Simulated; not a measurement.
# Cr(100) / 3 layers MgO / Cr(100): current against voltage, part 2 of 2

Aim: the current through Cr(100) / 3 layers MgO / Cr(100) against voltage, with the density solved under bias.

unnamed code; plane-wave DFT, PBE+D3(BJ), PAW files; relaxation of a short slab with its lowest layers held; PAW set soft_1 (the session's first sound run).

So far. Step 2 (Relaxation of a short slab): One spacing between layers goes from 1.44 Å at the start to 1.13 Å. The largest force component on a free atom ends at 0.012 eV/Å, under the tolerance of 0.03, after 8 steps.

### 3. Under bias

Bulk layers are now laid under and over the relaxed middle, so that the leads repeat exactly. The density is solved on a 7×7 mesh with one point along the slab's normal, since vacuum closes the cell; the transmission takes a finer 18×18 mesh, because tunnelling weighs small parts of the zone. The current is taken at 300 K, and the energy step of 0.036 eV resolves that Fermi function; the density is filled with the wider smearing of 0.1 eV, which the coarser mesh needs. The outer part of each lead acts as a reservoir.

This step: plane-wave DFT, PBE, PAW files; density and current solved under bias between two reservoirs (Landauer), middle relaxed in a short slab, bulk layers laid on; PAW set soft_1.

System of this step: Cr(100) / 3 layers MgO / Cr(100). The cell holds 37 atoms: 31 Cr, 3 O and 3 Mg. Cell: a = 2.884 Å, b = 2.884 Å, c = 63.701 Å, α = 90.0°, β = 90.0°, γ = 90.0°. It derives from MgO and Cr. Regions: left lead, 16 atoms (16 Cr); barrier, 6 atoms (3 O and 3 Mg); right lead, 15 atoms (15 Cr). Vacuum lies along c.

Contents of input.yaml:

```yaml
crystal:
  lattice:
    - [2.8839, 0.0, 0.0]
    - [0.0, 2.8839, 0.0]
    - [0.0, 0.0, 63.7013754491]
  atoms:
    - { symbol: Cr, position: [0.5, 0.5, 0.1098877371] }
    - { symbol: Cr, position: [0.0, 0.0, 0.1325238261] }
    - { symbol: Cr, position: [0.5, 0.5, 0.155159915] }
    - { symbol: Cr, position: [0.0, 0.0, 0.1777960039] }
    - { symbol: Cr, position: [0.5, 0.5, 0.2004320929] }
    - { symbol: Cr, position: [0.0, 0.0, 0.2230681818] }
    - { symbol: Cr, position: [0.5, 0.5, 0.2457042707] }
    - { symbol: Cr, position: [0.0, 0.0, 0.2683403597] }
    - { symbol: Cr, position: [0.5, 0.5, 0.2909764486] }
    - { symbol: Cr, position: [0.0, 0.0, 0.3136125375] }
    - { symbol: Cr, position: [0.5, 0.5, 0.3362486265] }
    - { symbol: Cr, position: [0.0, 0.0, 0.3588847154] }
    - { symbol: Cr, position: [0.5, 0.5, 0.3815208044] }
    - { symbol: Cr, position: [0.0, 0.0, 0.4041568933] }
    - { symbol: Cr, position: [0.5, 0.5, 0.4273292391] }
    - { symbol: Cr, position: [0.0, 0.0, 0.4463313837] }
    - { symbol: O, position: [0.0, 0.0, 0.4788988901] }
    - { symbol: Mg, position: [0.5, 0.5, 0.4778233906] }
    - { symbol: O, position: [0.5, 0.5, 0.5120835847] }
    - { symbol: Mg, position: [0.0, 0.0, 0.5121587702] }
    - { symbol: O, position: [0.0, 0.0, 0.5453615447] }
    - { symbol: Mg, position: [0.5, 0.5, 0.5465297737] }
    - { symbol: Cr, position: [0.0, 0.0, 0.5780690724] }
    - { symbol: Cr, position: [0.5, 0.5, 0.5958431067] }
    - { symbol: Cr, position: [0.0, 0.0, 0.6184791956] }
    - { symbol: Cr, position: [0.5, 0.5, 0.6411152846] }
    - { symbol: Cr, position: [0.0, 0.0, 0.6637513735] }
    - { symbol: Cr, position: [0.5, 0.5, 0.6863874625] }
    - { symbol: Cr, position: [0.0, 0.0, 0.7090235514] }
    - { symbol: Cr, position: [0.5, 0.5, 0.7316596403] }
    - { symbol: Cr, position: [0.0, 0.0, 0.7542957293] }
    - { symbol: Cr, position: [0.5, 0.5, 0.7769318182] }
    - { symbol: Cr, position: [0.0, 0.0, 0.7995679071] }
    - { symbol: Cr, position: [0.5, 0.5, 0.8222039961] }
    - { symbol: Cr, position: [0.0, 0.0, 0.844840085] }
    - { symbol: Cr, position: [0.5, 0.5, 0.8674761739] }
    - { symbol: Cr, position: [0.0, 0.0, 0.8901122629] }
kpoints:
  mp_grid: { grid: [7, 7, 1] }
hamiltonian:
  xc: pbe
  pseudopotentials: { kind: paw, paw: { folder: soft_1 } }
scf:
  occupations: { method: fermi_dirac, width: 0.1 }
  max_iter: 80
output:
  current_voltage:
    leads: [[5, 7], [30, 32]]
    bias: [0.25, 0.5, 1.0]
    kmesh: [18, 18]
    de: 0.036
    electrode_ends: [15, 22]
  write_potential: true
  write_density: true
  volumetric_format: npy
  elf: true
```

The run is started by

```
dft run input.yaml --threads 4 --pin off --max-ram 15360MiB --backend cpu --events-out ev --progress --plain --runs-dir out
```

Numbers of over 12 decimals in the logs are rounded to 6 here.

The program printed:

```text
[...]
Crystal: 37 atoms, lattice volume = 529.797 Å³
Basis set: ecut = 420 eV, 10321 PW (Γ)
Bands: 290, of which v1, the nominal top of the filled ones, is band 241 counted from 1 (240 counted from 0)
Symmetry: 8 space group operations
[...]
k-points: 10 of 49
[...]
SCF iter   1: F=—  HF=-112246.887880 eV  |F-HF|=—  |Δ(HF+E_count)|=         —  Δρ=2.23e-1  dr2=1.41e3  ethr=3.10e-3  ⟨swp⟩=6.7  Hψ=12427  notcnv=0
[...]
SCF iter  18: F=-112185.354985 eV  HF=-112185.354985 eV  |F-HF|=4.49e-8  |Δ(HF+E_count)|=   2.20e-8  Δρ=1.47e-6  dr2=6.14e-8  ethr=2.07e-11  ⟨swp⟩=13.1  Hψ=9811  notcnv=0
SCF 1 converged in 18 iterations: F = -112185.354985 eV  dr2 = 6.14e-8
[...]
bias +0 V, iteration  1: dr2 2.11e-2 eV, mean Fermi level 13.5074 eV
bias +0 V, iteration  2: dr2 6.51e-3 eV, mean Fermi level 13.5118 eV
bias +0 V, iteration  3: dr2 1.62e-3 eV, mean Fermi level 13.5094 eV
bias +0 V, iteration  4: dr2 3.70e-4 eV, mean Fermi level 13.5093 eV
bias +0 V, iteration  5: dr2 4.43e-5 eV, mean Fermi level 13.5096 eV
bias +0 V, iteration  6: dr2 2.91e-6 eV, mean Fermi level 13.5097 eV
bias +0 V, iteration  7: dr2 5.49e-7 eV, mean Fermi level 13.5098 eV
bias +0 V, iteration  8: dr2 8.91e-8 eV, mean Fermi level 13.5098 eV
bias +0.25 V, iteration  1: dr2 3.26e2 eV, mean Fermi level 13.5071 eV
bias +0.25 V, iteration  2: dr2 9.63e1 eV, mean Fermi level 13.5081 eV
bias +0.25 V, iteration  3: dr2 3.35e0 eV, mean Fermi level 13.5030 eV
bias +0.25 V, iteration  4: dr2 4.10e-2 eV, mean Fermi level 13.5070 eV
bias +0.25 V, iteration  5: dr2 2.86e-3 eV, mean Fermi level 13.5065 eV
bias +0.25 V, iteration  6: dr2 6.23e-4 eV, mean Fermi level 13.5065 eV
bias +0.25 V, iteration  7: dr2 1.77e-4 eV, mean Fermi level 13.5067 eV
bias +0.25 V, iteration  8: dr2 5.10e-5 eV, mean Fermi level 13.5067 eV
bias +0.25 V, iteration  9: dr2 1.26e-5 eV, mean Fermi level 13.5067 eV
bias +0.25 V, iteration 10: dr2 1.26e-6 eV, mean Fermi level 13.5067 eV
bias +0.25 V, iteration 11: dr2 1.95e-7 eV, mean Fermi level 13.5067 eV
bias +0.25 V, iteration 12: dr2 1.87e-8 eV, mean Fermi level 13.5067 eV
bias +0.5 V, iteration  1: dr2 2.21e-3 eV, mean Fermi level 13.5037 eV
bias +0.5 V, iteration  2: dr2 6.76e-4 eV, mean Fermi level 13.5037 eV
bias +0.5 V, iteration  3: dr2 7.32e-5 eV, mean Fermi level 13.5037 eV
bias +0.5 V, iteration  4: dr2 1.11e-5 eV, mean Fermi level 13.5037 eV
bias +0.5 V, iteration  5: dr2 1.52e-6 eV, mean Fermi level 13.5037 eV
bias +0.5 V, iteration  6: dr2 2.08e-7 eV, mean Fermi level 13.5037 eV
bias +0.5 V, iteration  7: dr2 6.40e-8 eV, mean Fermi level 13.5037 eV
bias +1 V, iteration  1: dr2 3.23e-4 eV, mean Fermi level 13.4977 eV
bias +1 V, iteration  2: dr2 3.03e-5 eV, mean Fermi level 13.4977 eV
bias +1 V, iteration  3: dr2 6.54e-6 eV, mean Fermi level 13.4976 eV
bias +1 V, iteration  4: dr2 2.62e-6 eV, mean Fermi level 13.4976 eV
bias +1 V, iteration  5: dr2 1.09e-6 eV, mean Fermi level 13.4975 eV
bias +1 V, iteration  6: dr2 6.90e-7 eV, mean Fermi level 13.4975 eV
bias +1 V, iteration  7: dr2 1.38e-7 eV, mean Fermi level 13.4975 eV
bias +1 V, iteration  8: dr2 2.04e-8 eV, mean Fermi level 13.4975 eV
transmission: 204 of 1980 steps passed
transmission: 396 of 1980 steps passed
[...]
transmission: 1980 of 1980 steps passed
[...]
SCF converged after 18 iterations
Free energy (F): -112185.354985 eV
[...]
Internal energy: -112184.269465 eV  (E = F + TS)
E sigma→0 (E₀):  -112184.812225 eV
Entropy (-TS):   -1.085520 eV (-29.338 meV/atom)
Fermi energy:    13.508392 eV
[...]
--- Band table (eV; the first three rows and the last of 10) ---
  k-point 0: bands = [... 237 lower, 13.1927, 13.2270, 13.2919, 13.2919, 13.2947, 13.3304, 13.3307, 13.4013, ... 45 higher]
  k-point 1: bands = [... 237 lower, 13.4082, 13.4232, 13.5124, 13.5165, 13.5170, 13.5943, 13.6084, 13.6182, ... 45 higher]
  k-point 2: bands = [... 237 lower, 13.2919, 13.3527, 13.4200, 13.5435, 13.6305, 13.6472, 13.6764, 13.7531, ... 45 higher]
  k-point 9: bands = [... 237 lower, 14.0939, 14.1808, 14.2073, 14.3314, 14.4189, 14.4191, 14.4203, 14.4204, ... 45 higher]
--- Current–voltage curve ---
  leads      : [5, 7] from 7.00 to 25.75 and [30, 32] from 37.96 to 56.70 Å, reservoirs outside 18.93 and 44.77
  electrodes : end at 28.43 and 36.82 Å
  density    : 551 bands, filled at a thermal energy of 1.000e-1 eV; current at 300 K
  bias (V)   current (A)   every other point   every other energy   edges, levels   drop (V)   electrons moved   misfit (meV)   iterations
        +0      0.0000e0            0.0000e0             0.0000e0        0.0000e0     +0.000            0.00e0           69.8   8
     +0.25     8.8652e-9           1.0867e-8            8.9001e-9       3.9515e-9     +0.249           2.53e-3           69.5   12
      +0.5     2.0090e-8           1.8314e-8            2.0127e-8       1.6309e-9     +0.498           5.11e-3           68.8   7
        +1     3.0106e-8           2.4212e-8            3.0224e-8       1.1828e-8     +0.996           1.02e-2           67.9   8
  At 0 V the conductance is 2.9452e-8 S, 3.5412e11 S/m².
```

The job ended after 35 min (4 threads of Arm Neoverse V1, shared host; peak memory 6.8 GiB).

In the SCF lines HF is the Harris–Foulkes energy and dr2 the Hartree energy of the density residual, in eV; the loop may stop once dr2 is under the threshold and the program's other checks hold. Hψ counts applications of the Hamiltonian.

This step gave:

| Item | Value |
| --- | --- |
| free energy | -112185.3550 eV |
| energy at zero smearing | -112184.8122 eV |
| Fermi energy | 13.51 eV |
| conductance at 0 V | 3.54e11 S/m² |
| conductance at 0 V per cell | 3.80e-4 G₀ |
| current at 0.25 V | 8.87e-9 A |
| voltage drop at 0.25 V | 0.2490 V |
| current at 0.5 V | 2.01e-8 A |
| voltage drop at 0.5 V | 0.4980 V |
| current at 1 V | 3.01e-8 A |
| voltage drop at 1 V | 0.9961 V |
| cell area | 8.317 Å² |
| I/V at the lowest positive bias, per cell | 4.58e-4 G₀ |

Cell area 8.317 Å². Current through one cell, I against bias:

```csv
bias (V),"current through one cell, I (nA)"
0.000,0
0.250,8.87
0.500,20.1
1.000,30.1
```

Curves for up to five of the biases; the window between the two Fermi levels is ±V/2. The transmission per spin, zone mean by energy, zero at the mean Fermi level; read off at these points:

```csv
energy (eV),0 V,0.25 V,0.5 V,1 V
-0.792,-,-,-,0.00124
-0.684,-,-,-,0.00112
-0.576,-,-,-,6.2e-4
-0.468,-,-,0.00138,5.4e-4
-0.324,-,0.00186,6.9e-4,4.5e-4
-0.216,0.0506,8.0e-4,7.0e-4,4.7e-4
-0.108,5.5e-4,5.8e-4,5.9e-4,4.1e-4
0.000,3.3e-4,3.1e-4,5.1e-4,3.5e-4
0.108,3.0e-4,2.7e-4,4.0e-4,2.7e-4
0.216,2.7e-4,2.5e-4,2.2e-4,2.3e-4
0.324,-,1.9e-4,1.5e-4,0.00142
0.468,-,-,1.1e-4,7.1e-5
0.576,-,-,-,1.3e-4
0.684,-,-,-,4.2e-4
0.792,-,-,-,9.2e-4
```

Open channels of the leads at 0 V, zone mean against energy, zero at the Fermi level:

```csv
energy (eV),channels left,channels right
-0.288,1.19,1.22
-0.252,1.22,1.22
-0.216,1.19,1.22
-0.180,1.23,1.19
-0.144,1.23,1.23
-0.108,1.31,1.28
-0.072,1.43,1.40
-0.036,1.34,1.41
0.000,1.29,1.31
0.036,1.34,1.29
0.072,1.33,1.36
0.108,1.33,1.38
0.144,1.34,1.34
0.180,1.28,1.35
0.216,1.55,1.55
0.252,1.60,1.60
0.288,1.69,1.62
```

The Hartree potential energy less that at 0 V, planar mean by z:

```csv
z (Å),0.25 V (eV),0.5 V (eV),1 V (eV)
2.5,0.0595,0.120,0.241
5.0,0.117,0.234,0.469
7.5,0.122,0.244,0.487
10.0,0.122,0.244,0.488
12.5,0.122,0.244,0.488
15.0,0.122,0.244,0.487
17.5,0.122,0.243,0.486
20.0,0.122,0.244,0.488
22.5,0.122,0.244,0.488
25.0,0.122,0.244,0.487
27.5,0.122,0.244,0.488
30.0,0.0916,0.185,0.369
32.5,0.00111,0.00157,0.00116
35.0,-0.0904,-0.183,-0.369
37.5,-0.128,-0.257,-0.514
40.0,-0.128,-0.256,-0.512
42.5,-0.128,-0.255,-0.511
45.0,-0.127,-0.253,-0.507
47.5,-0.127,-0.255,-0.509
50.0,-0.128,-0.256,-0.512
52.5,-0.128,-0.256,-0.513
55.0,-0.128,-0.256,-0.513
57.5,-0.130,-0.260,-0.521
60.0,-0.0976,-0.194,-0.387
62.5,-0.0350,-0.0692,-0.136
```

Electrostatic potential energy in the ca plane at fractional y = 0.000, with atoms of Cr and O and Mg within 0.2 Å of it. With pseudopotentials it is smooth inside the atoms' cores, unlike the true potential.

Ten even steps from '0' (-32 eV) to '9' (14 eV), each cell a mean:
```
33326830169600048820277333259842325998323259
63358986699852479975799633489963348999633489
98789999999988899999999987899998789999987899
99999999999999999999999999999999999999999999
99999999999999999999999999999999999999999999
75579998899976789998999755699985568999855689
42237962379720169842488422379852226998422369
23425820049600038710167234259733424998334249
```
Columns run along c (16.0 Å, from fractional 0.44 to 0.69 of the cell; values clipped at the 3rd and 97th percentile), rows up along a (2.9 Å). Atoms in or near the plane, at fractional coordinates: Cr at (0.45, 0.00), O at (0.48, 0.00), Mg at (0.51, 0.00), O at (0.55, 0.00), Cr at (0.58, 0.00), Cr at (0.62, 0.00), Cr at (0.66, 0.00).

ELF in the ca plane at fractional y = 0.000, with atoms of Cr and O and Mg within 0.2 Å of it. It is the smooth field of the valence electrons, not physical close to the nuclei.

Ten even steps from '0' (0.04) to '9' (0.89), each cell a mean:
```
41378622313786233168731786882122305876841588
53233323532342244234311588861011003788730243
54311134543111345421111245520000001355311112
44543454445434444544331001000000000011012344
44422344444222444432221123210000000122111223
53211124532221245322211478740000002688620122
42256523422664233246621688871023204888841466
31389721313897222169841764782121305854851699
```
Columns run along c (16.0 Å, from fractional 0.34 to 0.59 of the cell), rows up along a (2.9 Å). Atoms in or near the plane, at fractional coordinates: Cr at (0.36, 0.00), Cr at (0.40, 0.00), Cr at (0.45, 0.00), O at (0.48, 0.00), Mg at (0.51, 0.00), O at (0.55, 0.00), Cr at (0.58, 0.00).

Valence density in the ca plane at fractional y = 0.000, with atoms of Cr and O and Mg within 0.2 Å of it. It is the smooth field of the valence electrons, not physical close to the nuclei.

Values in e/Å³, 5 rows by 16 columns, each cell a mean:
```
 7  2  3  2  4  4  2  3  3  6  0  7  2  0  8  1
 1  0  0  0  0  0  0  0  0  1  0  0  0  0  1  0
 0  0  0  0  0  0  0  0  0  0  0  0  0  0  0  0
 1  1  1  0  0  0  1  1  1  1  0  1  1  0  1  0
10  3  4  2  8  6  2  4  4 10  0 11  3  0 12  2
```
Columns run along c (16.0 Å, from fractional 0.44 to 0.69 of the cell), rows up along a (2.9 Å). Atoms in or near the plane, at fractional coordinates: Cr at (0.45, 0.00), O at (0.48, 0.00), Mg at (0.51, 0.00), O at (0.55, 0.00), Cr at (0.58, 0.00), Cr at (0.62, 0.00), Cr at (0.66, 0.00).

The biased cycles converged, and the potential of a lead differs from one period to the next by at most 70 meV, more than the few hundredths of an eV wanted.

By hand: at 1 V the transmission averages 4.2e-4 per spin between −V/2 and V/2, so I ≈ G0 T V = 7.748×10⁻⁵ S × 4.2e-4 × 1 V = 3.2e-8 A, against 3.0e-8 A from the program's sum.

### 4. Slope of the curve

This step: plane-wave DFT, PBE, PAW files; density and current solved under bias between two reservoirs (Landauer), differences of the sweep; PAW set soft_1.

dI/dV by differences against bias:

```csv
bias (V),dI/dV by differences (G0 a cell)
0.125,4.6e-4
0.375,5.8e-4
0.750,2.6e-4
```

### 5. Results

* conductance at 0 V: 3.5e11 S/m²
* current density at 0.25 V: 1.07e11 A/m²
* current density at 0.5 V: 2.42e11 A/m²
* current density at 1 V: 3.62e11 A/m²
* voltage drop at 1 V: 0.996 V

The junction passes 3.6e11 A/m² at 1 V and has a conductance of 3.5e11 S/m² at 0 V. With 3.8e-4 G0 per surface cell the junction is in the tunnelling regime. 99.6 % of the bias falls between the cuts in the two leads at 1 V, the rest at the reservoirs. I/V changes by a factor of 0.85 from 0.25 to 1 V: the curve is uneven. Inside the window of the last bias the transmission varies by a factor of 20, so the current hangs on where the levels lie against the Fermi energies. The leads' potential fails to repeat by up to 70 meV, more than the few hundredths of an eV wanted. The program's estimate of what unresolved edges and levels may hide is 0.45 times the current at worst; it passes a fifth at 0.25 and 1 V, so those currents, and ratios taken from them, are uncertain by as much. On every other k-point the current differs by up to 23 % (at 0.25 V), so the mesh isn't converged. A semilocal functional makes the barrier's gap too small, which is expected to leave the current too high. The runs have no spin polarisation, although Cr can order magnetically, which would change the channels. The MgO is strained by -3.2 % in plane.

[Logs are printed without paths, hosts, clocks, repeated set-up lines and the standing remarks that a program may print on its own settings, such as how far it seeks lower states.]

[Hosts, paths, dates, database ids (printed as entryN), source tags and the programs' standing remarks are cut or masked in the printed files.]
